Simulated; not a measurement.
Entries from a set of simulations; values are calculated unless marked as measured.

**The 1T-MnI2 monolayer under a gate**

The cell holds 3 atoms: 2 I and 1 Mn. Cell: a = 4.077 Å, b = 4.077 Å, c = 36.632 Å, α = 90.0°, β = 90.0°, γ = 120.0°. Vacuum lies along c.

```
method                                          : plane-wave DFT, PBE-D3(BJ), built-in PAW (and 1 further level or step)
program                                         : unnamed code
settings of one run                             : cutoff 420 eV, 42×42×1 k-mesh, Fermi-Dirac occupations, smearing width 0.02585 eV, collinear spin, 1 layers, stack 1T-MnI2 monolayer, gates one, above, added electrons 0, PAW set soft 2, distance from the layer to a gate 5 Å, starting moments 0.11 4.44 0.11 μB
cost                                            : 13 runs, 57 min in all on 4 threads of Arm Neoverse V1, shared host (the runs of this entry)
notes                                           : The run is spin-polarised, with a total moment of 5.00 μB a cell (absolute 5.00). The program’s warnings: xc potential rough in thin density. Spin-orbit coupling is left out, which matters for the bands of elements this heavy.
gap with uncharged gates                        : 1.01 eV
gate voltage at 6×10¹³ holes per cm²            : -4.91 V
gate voltage at 11×10¹³ electrons per cm²       : +8.32 V
total capacitance near 9×10¹³ electrons per cm² : 2.32 µF/cm²
```

Putting 11×10¹³ electrons per cm² on the layer takes +8.32 V on the gate; how far the Fermi level moves against the bands is taken for single layers without spin and with an even electron count alone. Between the first holes and the first electrons the voltage runs over 3.18 V: the drop across the plates for that charge, plus the way of the Fermi level through the region of the 1.01 eV gap. The zero of the voltage lies where the smearing puts the uncharged Fermi level.

[Logs are printed without paths, hosts, clocks, repeated set-up lines and the standing remarks that a program may print on its own settings, such as how far it seeks lower states.]

[Hosts, paths, dates, database ids (printed as entryN), source tags and the programs' standing remarks are cut or masked in the printed files.]

[Maps of the electrostatic potential energy from the program leave out the sawtooth potential of an applied field or a dipole correction, so their vacuum need not be flat; planar profiles and work functions include it.]
